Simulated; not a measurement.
## Au(100) / 1 layer Al(100) / Au(100): conductance against the functional

Wanted: the least effort in the functional that serves for the transmission of Au(100) / 1 layer Al(100) / Au(100).

Calculated with an electronic-structure code; plane-wave DFT, LDA, PAW files; ballistic transport by layer matching (Landauer), zero bias, in the first sound run; inputs show where later runs differ.

## (1) The starting structure

The cell holds 10 atoms: 9 Au and 1 Al. Cell: a = 2.884 Å, b = 2.884 Å, c = 20.346 Å, α = 90.0°, β = 90.0°, γ = 90.0°. It derives from Au and Al. Regions: lead, 9 atoms (9 Au); films, 1 atom (1 Al). The structure is stacked along c, and the current runs across the ab planes.

## (2) Rung 1

This rung of a ladder sets the functional to lda, with a cutoff of 420 eV. Energies from -0.27 to 0.27 eV in steps of 0.036 eV cover the slope of the Fermi function at 300 K, so the program can form a conductance.

The input, input.yaml:

```yaml
crystal:
  lattice:
    - [2.8837582304, 0.0, 0.0]
    - [0.0, 2.8837582304, 0.0]
    - [0.0, 0.0, 20.3461663977]
  atoms:
    - { symbol: Au, position: [0.0, 0.0, 0.0501107914] }
    - { symbol: Au, position: [0.5, 0.5, 0.1503323742] }
    - { symbol: Au, position: [0.0, 0.0, 0.250553957] }
    - { symbol: Au, position: [0.5, 0.5, 0.3507755398] }
    - { symbol: Al, position: [0.0, 0.0, 0.4498892086] }
    - { symbol: Au, position: [0.5, 0.5, 0.5490028775] }
    - { symbol: Au, position: [0.0, 0.0, 0.6492244602] }
    - { symbol: Au, position: [0.5, 0.5, 0.749446043] }
    - { symbol: Au, position: [0.0, 0.0, 0.8496676258] }
    - { symbol: Au, position: [0.5, 0.5, 0.9498892086] }
kpoints:
  mp_grid: { grid: [11, 11, 2] }
hamiltonian:
  xc: lda
scf:
  occupations: { method: fermi_dirac, width: 0.1 }
output:
  transmission:
    leads: [[0, 1]]
    kmesh: [16, 16]
    e_range: [-0.27, 0.27]
    de: 0.036
```

Launch:

```sh
> dft run input.yaml --threads 4 --pin off --max-ram 8192MiB --backend cpu --events-out ev --progress --plain --runs-dir out
```

Numbers of over 12 decimals in the logs are rounded to 6 here.

Log:

```text
Engine: dft, aarch64-unknown-linux-gnu
Pseudopotentials: kind: paw
Pseudopotential: Au, paw, valence charge 19, recommended cutoff 420 eV (normal), Au.paw
Pseudopotential: Al, paw, valence charge 3, recommended cutoff 420 eV (normal), Al.paw
Functional definition: SPW92
  exchange = slater_x
  correlation = pw_c
Crystal: 10 atoms, lattice volume = 169.200 Å³
Basis set: ecut = 420 eV, 3287 PW (Γ)
Bands: 105, of which v1, the nominal top of the filled ones, is band 87 counted from 1 (86 counted from 0)
Symmetry: 16 space group operations
Space group: P4/mmm (ITA 123), of the structure as read, at distance tolerance 5.5e-5 Å
k-points: 42 of 242
Non-local potential: Au, projectors of the file, l = 0: 3, l = 1: 2, l = 2: 2, l = 3: 1
Non-local potential: Al, projectors of the file, l = 0: 2, l = 1: 2, l = 2: 1
PAW form: soft (Blöchl's): semilocal exchange-correlation on the pseudo side does not see the compensation charge
PAW frozen core: Au, regenerated for the run's functional, and the local potential with it (the file was generated under x = pbe(κ = 0.804, μ = 0.219515), c = pbe(β = 0.066725))
PAW frozen core: Al, regenerated for the run's functional, and the local potential with it (the file was generated under x = pbe(κ = 0.804, μ = 0.219515), c = pbe(β = 0.066725))
PAW one-centre angular grid: Au, 590 points (default); XC on 64 Gauss nodes
PAW one-centre angular grid: Al, 110 points (default); XC on 64 Gauss nodes
Initial density: superposition of atomic densities (neutral atoms: chi_scale 0, normalization atom), corrected by the library's trained network
Initial wavefunctions: pseudopotential atomic-orbital guess
Functional: x = slater, c = lda
SCF iter   1: F=—  HF=-116298.029649 eV  |F-HF|=—  |Δ(HF+E_count)|=         —  Δρ=7.75e-3  dr2=1.79e-1  ethr=1.77e-3  ⟨swp⟩=5.0  Hψ=14687  notcnv=0  defer=165
preconditioner: auto → Kerker (q_TF=auto, 2.741 Å⁻¹)  [metal: Δε(μ)=0.038 eV  Ē_g=9.992 eV  σ=0.100 eV  W_gap=0.09  n_scr=60 (ndim 8)  ℏωp=28.8 eV  f_vac=0.000  D(μ)=2.98/eV (n_scr^D=10)]
SCF iter   2: F=—  HF=-116298.015284 eV  |F-HF|=—  |Δ(HF+E_count)|=   1.44e-2  Δρ=3.66e-3  dr2=4.29e-2  ethr=1.03e-4  ⟨swp⟩=1.0  Hψ=5086  notcnv=0  defer=202
SCF iter   3: F=—  HF=-116298.011249 eV  |F-HF|=—  |Δ(HF+E_count)|=   4.04e-3  Δρ=6.30e-4  dr2=4.83e-3  ethr=2.47e-5  ⟨swp⟩=1.0  Hψ=4071  notcnv=0  defer=202
SCF iter   4: F=—  HF=-116298.011185 eV  |F-HF|=—  |Δ(HF+E_count)|=   6.35e-5  Δρ=2.01e-4  dr2=1.00e-3  ethr=2.78e-6  ⟨swp⟩=1.0  Hψ=4071  notcnv=0  defer=202
SCF iter   5: F=—  HF=-116298.011140 eV  |F-HF|=—  |Δ(HF+E_count)|=   4.54e-5  Δρ=9.76e-5  dr2=2.43e-4  ethr=5.77e-7  ⟨swp⟩=1.0  Hψ=4071  notcnv=0  defer=202
SCF iter   6: F=—  HF=-116298.011132 eV  |F-HF|=—  |Δ(HF+E_count)|=   7.36e-6  Δρ=4.39e-5  dr2=1.03e-5  ethr=1.39e-7  ⟨swp⟩=1.0  Hψ=4071  notcnv=0  defer=202
SCF iter   7: F=—  HF=-116298.011159 eV  |F-HF|=—  |Δ(HF+E_count)|=   2.68e-5  Δρ=1.54e-5  dr2=6.67e-7  ethr=5.95e-9  ⟨swp⟩=2.3  Hψ=6006  notcnv=0  defer=202
SCF iter   8: F=—  HF=-116298.011159 eV  |F-HF|=—  |Δ(HF+E_count)|=   1.16e-7  Δρ=3.92e-6  dr2=1.20e-7  ethr=5.75e-11  ⟨swp⟩=9.5  Hψ=15372  notcnv=0
SCF iter   9: F=-116298.011159 eV  HF=-116298.011159 eV  |F-HF|=1.29e-8  |Δ(HF+E_count)|=   8.91e-9  Δρ=1.69e-6  dr2=1.41e-8  ethr=5.75e-11  ⟨swp⟩=2.0  Hψ=8159  notcnv=0
SCF 1 converged in 9 iterations: F = -116298.011159 eV  dr2 = 1.41e-8
  greatest PAW one-centre occupation: 1.003 electrons in one spin orbital (limit 2), on the Au atom at site 5 (counted from 0), in its partial waves of l = 0
transmission: 135 of 1350 steps passed
transmission: 270 of 1350 steps passed
[...]
transmission: 1350 of 1350 steps passed
SCF converged after 9 iterations
Free energy (F): -116298.011159 eV
Harris-Foulkes:  -116298.011159 eV  (|F-HF|=1.29e-8)
Internal energy: -116297.913340 eV  (E = F + TS)
E sigma→0 (E₀):  -116297.962250 eV
Entropy (-TS):   -0.097819 eV (-9.782 meV/atom)
Fermi energy:    19.311779 eV
--- Per-component energies (eV) ---
  E_band       = -2080.041252
  E_kinetic    = 5467.360058
  E_local      = -23358.957588  (includes V_loc(G=0)·N_el)
  E_nonlocal   = 740.343744
  E_hartree    = 10441.295376
  E_xc         = -2080.621557
  E_vxc        = -2505.668940  (∫ρ·V_xc dr)
  E_paw        = -85252.710053  (= ΣΔE_a)
  E_vpaw       = -3305.736985  (= ΣTr[D̂ρ^β])
  E_aug_tail   = 0.012136  (compensation charges beyond the density's cutoff)
  E_ewald      = -22259.395631
  E_core_change = 4.760175  (= ΣΔE_core)
  E_smearing   = -0.097819  (= −TS)
  E_closure    = -0.000000  (closes the sum)
  Σ components = -116298.011159   (vs F -116298.011159, Δ=0.00e0)
--- Band table (eV; the first three rows and the last of 42) ---
  k-point 0: bands = [... 83 lower, 17.1324, 17.1324, 17.2440, 17.3328, 17.5156, 17.5156, 17.6372, 19.7668, ... 14 higher]
  k-point 1: bands = [... 83 lower, 17.1142, 17.1454, 17.1454, 17.2441, 17.5116, 17.5116, 18.6615, 19.2231, ... 14 higher]
  k-point 2: bands = [... 83 lower, 16.8933, 17.0427, 17.1257, 17.3200, 17.5061, 18.1538, 18.5683, 20.5371, ... 14 higher]
  k-point 41: bands = [... 83 lower, 19.6078, 20.6959, 20.7330, 21.1585, 21.1861, 22.0049, 22.2832, 22.4450, ... 14 higher]
--- Transmission ---
  basis      : 69 plane waves across, 30 finite elements along
  points     : 45, standing for a mesh of 16 x 16
  filling    : by the input's occupations and mesh, since the crystals that have channels conduct as metals do. If one of these is a semiconductor, that mesh has misplaced its level
  energies   : 16 from -0.270000 to 0.270000 eV about the Fermi level, 0.036000 eV apart; the leads are filled to 0.000000 eV, and channels, transmission and decay are at 0.018000 eV
  crystal 0  : Au1, at the sites [0, 1], period 2.0391 Å, over 18.35 Å; its Hamiltonian steps by up to 2.6 meV
    offset         : up to 0.0000 Å between an atom of the period and one for which it stands
    filled         : 51.0 meV over the level at which it is neutral
    channels       : 9.414062e-1 a spin
    conductance    : 8.7807e14 S/m² at 300 K; may be off by some 0.0 % by where its bands' edges are placed, 8.8 % from the k-mesh, 0.5 % from the distance to neutral
    slowest decay  : 0.0908 /Å at (0.5000, 0.2500)
  junction   : crystal 0 to crystal 0, -0.70 to 17.61 Å
    transmission   : 7.457834e-1 a spin
    conductance    : 6.8999e14 S/m² at 300 K (5.5318e14 on every other point, 6.9099e14 on every other energy)
    error estimate : 0.1 % from the energy spacing and 0.0 % from band edges of the leads and from resonances (wavevectors taken as independent; lower de), 14.5 % from the k-mesh, 0.3 % from the steps of its leads' Hamiltonians or their offsets (lay more layers), 1.5 % from the distance to neutral
    resistance     : 3.1038e-4 Ω µm² beyond half of each lead's own
```

Elapsed: 33 s, on 4 threads of Arm Neoverse V1, shared host; peak memory 0.89 GiB.

This step gave:

| Quantity | Value |
| --- | --- |
| free energy | -116298.0112 eV |
| energy at zero smearing | -116297.9622 eV |
| Fermi energy | 19.31 eV |
| cell area | 8.316 Å² |
| step of the lead's potential | 2.6 meV |
| ballistic conductance of the lead | 8.78e14 S/m² |
| estimated errors of the lead's conductance | 0, 8.8, 0.5 % (band edges, k-mesh, distance from neutral) |
| lead conductance per cell | 0.9424 G₀ |
| conductance of the junction | 6.90e14 S/m² |
| junction conductance per cell | 0.7406 G₀ |
| estimated errors of the junction's conductance | 0.1, 0, 14.5, 0.3, 1.5 % (energy step, band edges, k-mesh, leads' steps, distance from neutral) |
| area resistance that the stack adds (contact term taken off, spin by spin) | 0.3104 fΩ m² |

Per spin. Transmission, zone mean against energy, zero at the Fermi level:

```csv
energy (eV),"transmission, zone mean"
-0.270,0.686
-0.234,0.689
-0.198,0.695
-0.162,0.673
-0.126,0.692
-0.090,0.715
-0.054,0.735
-0.018,0.743
0.018,0.746
0.054,0.741
0.090,0.742
0.126,0.755
0.162,0.770
0.198,0.772
0.234,0.784
0.270,0.789
```

Per spin. Table of open channels, zone mean, lead by energy, zero at the Fermi level:

```csv
energy (eV),"open channels, zone mean, lead"
-0.270,0.863
-0.234,0.879
-0.198,0.910
-0.162,0.910
-0.126,0.910
-0.090,0.941
-0.054,0.941
-0.018,0.941
0.018,0.941
0.054,0.941
0.090,0.973
0.126,0.973
0.162,0.973
0.198,0.973
0.234,0.973
0.270,0.973
```

Transmission over k1 and k2. At -0.0180 eV from the Fermi level (the log's summary may quote the solved energy on the other side of it).

Ten even steps from '0' (0.00) to '9' (1.14):
```
0887777666777788
0888883444388888
0787778888877787
0787777777777787
9787777666777787
1738777666777837
0648766555667846
0648766545667846
0648766555667846
1738777666777837
9787777666777787
0787777777777787
0787778888877787
0888883444388888
0887777666777788
0000091000190000
```
Columns: k1 (b1) from -0.5 to 0.438; rows upwards: k2 (b2) from -0.5 to 0.438.

The lead's potential steps by 2.6 meV from period to period, small in itself. The program estimates the junction's conductance to 14 % from the k-mesh, 1.5 % from the leads' distance from neutral and 0.3 % from their steps.

By hand: 1/G − 1/G_lead = 1/0.6900 − 1/0.8781 = 0.310 fΩ m² with G in 10¹⁵ S/m².

## (3) Rung 2

This rung of a ladder sets the functional to pbesol, with a cutoff of 420 eV.

This step: plane-wave DFT, PBEsol, PAW files; ballistic transport by layer matching (Landauer), zero bias.

Edit input.yaml of step 2 so:

```diff
@@ -19,3 +19,3 @@
 hamiltonian:
-  xc: lda
+  xc: pbesol
 scf:
```

Log:

```text
[...]
Crystal: 10 atoms, lattice volume = 169.200 Å³
Basis set: ecut = 420 eV, 3287 PW (Γ)
Bands: 105, of which v1, the nominal top of the filled ones, is band 87 counted from 1 (86 counted from 0)
Symmetry: 16 space group operations
[...]
k-points: 42 of 242
[...]
--- Transmission ---
  basis      : 69 plane waves across, 30 finite elements along
  points     : 45, standing for a mesh of 16 x 16
[...]
filled         : 49.2 meV over the level at which it is neutral
    channels       : 9.414062e-1 a spin
[...]
slowest decay  : 0.0956 /Å at (0.5000, 0.2500)
  junction   : crystal 0 to crystal 0, -0.70 to 17.61 Å
    transmission   : 7.374477e-1 a spin
[...]
resistance     : 3.2631e-4 Ω µm² beyond half of each lead's own
[key lines of the parts left out:]
SCF converged after 8 iterations
Free energy (F): -117589.032725 eV
Fermi energy:    19.510124 eV
```

The job ended after 32 s (4 threads; peak memory 0.89 GiB).

Numbers from this step:

* free energy: -117589.0327 eV
* energy at zero smearing: -117588.9842 eV
* Fermi energy: 19.51 eV
* estimated errors of the lead's conductance: 0, 8.8, 0.6 % (band edges, k-mesh, distance from neutral)
* lead conductance per cell: 0.9419 G₀
* conductance of the junction: 6.82e14 S/m²
* junction conductance per cell: 0.7322 G₀
* estimated errors of the junction's conductance: 0.1, 0, 15, 0.3, 1.5 % (energy step, band edges, k-mesh, leads' steps, distance from neutral)
* area resistance that the stack adds (contact term taken off, spin by spin): 0.3263 fΩ m²

The conductance of the junction is 6.8e14 S/m², 1.1 % under the 6.9e14 S/m² of the last finished run, within the error estimates, leads' steps apart, of 14 and 15 %.

## (4) Rung 3

This rung of a ladder sets the functional to pbe, with a cutoff of 420 eV.

This step: plane-wave DFT, PBE, PAW files; ballistic transport by layer matching (Landauer), zero bias.

Edit input.yaml of step 3 so:

```diff
@@ -19,3 +19,3 @@
 hamiltonian:
-  xc: pbesol
+  xc: pbe
 scf:
```

Log:

```text
[...]
Crystal: 10 atoms, lattice volume = 169.200 Å³
Basis set: ecut = 420 eV, 3287 PW (Γ)
Bands: 105, of which v1, the nominal top of the filled ones, is band 87 counted from 1 (86 counted from 0)
Symmetry: 16 space group operations
[...]
k-points: 42 of 242
[...]
--- Transmission ---
  basis      : 69 plane waves across, 30 finite elements along
  points     : 45, standing for a mesh of 16 x 16
[...]
filled         : 53.9 meV over the level at which it is neutral
    channels       : 9.414062e-1 a spin
[...]
slowest decay  : 0.0920 /Å at (0.5000, 0.2500)
  junction   : crystal 0 to crystal 0, -0.70 to 17.61 Å
    transmission   : 7.409044e-1 a spin
[...]
resistance     : 3.1651e-4 Ω µm² beyond half of each lead's own
[key lines of the parts left out:]
SCF converged after 9 iterations
Free energy (F): -118881.767679 eV
Fermi energy:    19.705232 eV
```

The job ended after 33 s (4 threads; peak memory 0.89 GiB; 2.1 min of CPU time).

This step gave:

```
free energy                                                                : -118881.7677 eV
energy at zero smearing                                                    : -118881.7195 eV
Fermi energy                                                               : 19.71 eV
step of the lead's potential                                               : 2.8 meV
estimated errors of the lead's conductance                                 : 0, 8.8, 0.5 % (band edges, k-mesh, distance from neutral)
lead conductance per cell                                                  : 0.9424 G₀
conductance of the junction                                                : 6.87e14 S/m²
junction conductance per cell                                              : 0.7375 G₀
estimated errors of the junction's conductance                             : 0.1, 0, 14.5, 0.3, 1.3 % (energy step, band edges, k-mesh, leads' steps, distance from neutral)
area resistance that the stack adds (contact term taken off, spin by spin) : 0.3165 fΩ m²
```

The conductance of the junction is 6.9e14 S/m², 0.72 % over the 6.8e14 S/m² of the last finished run, within the error estimates, leads' steps apart, of 15 and 14 %.

(Continued in part 2 of 2.)

[Logs are printed without paths, hosts, clocks, repeated set-up lines and the standing remarks that a program may print on its own settings, such as how far it seeks lower states.]

[Hosts, paths, dates, database ids (printed as entryN), source tags and the programs' standing remarks are cut or masked in the printed files.]
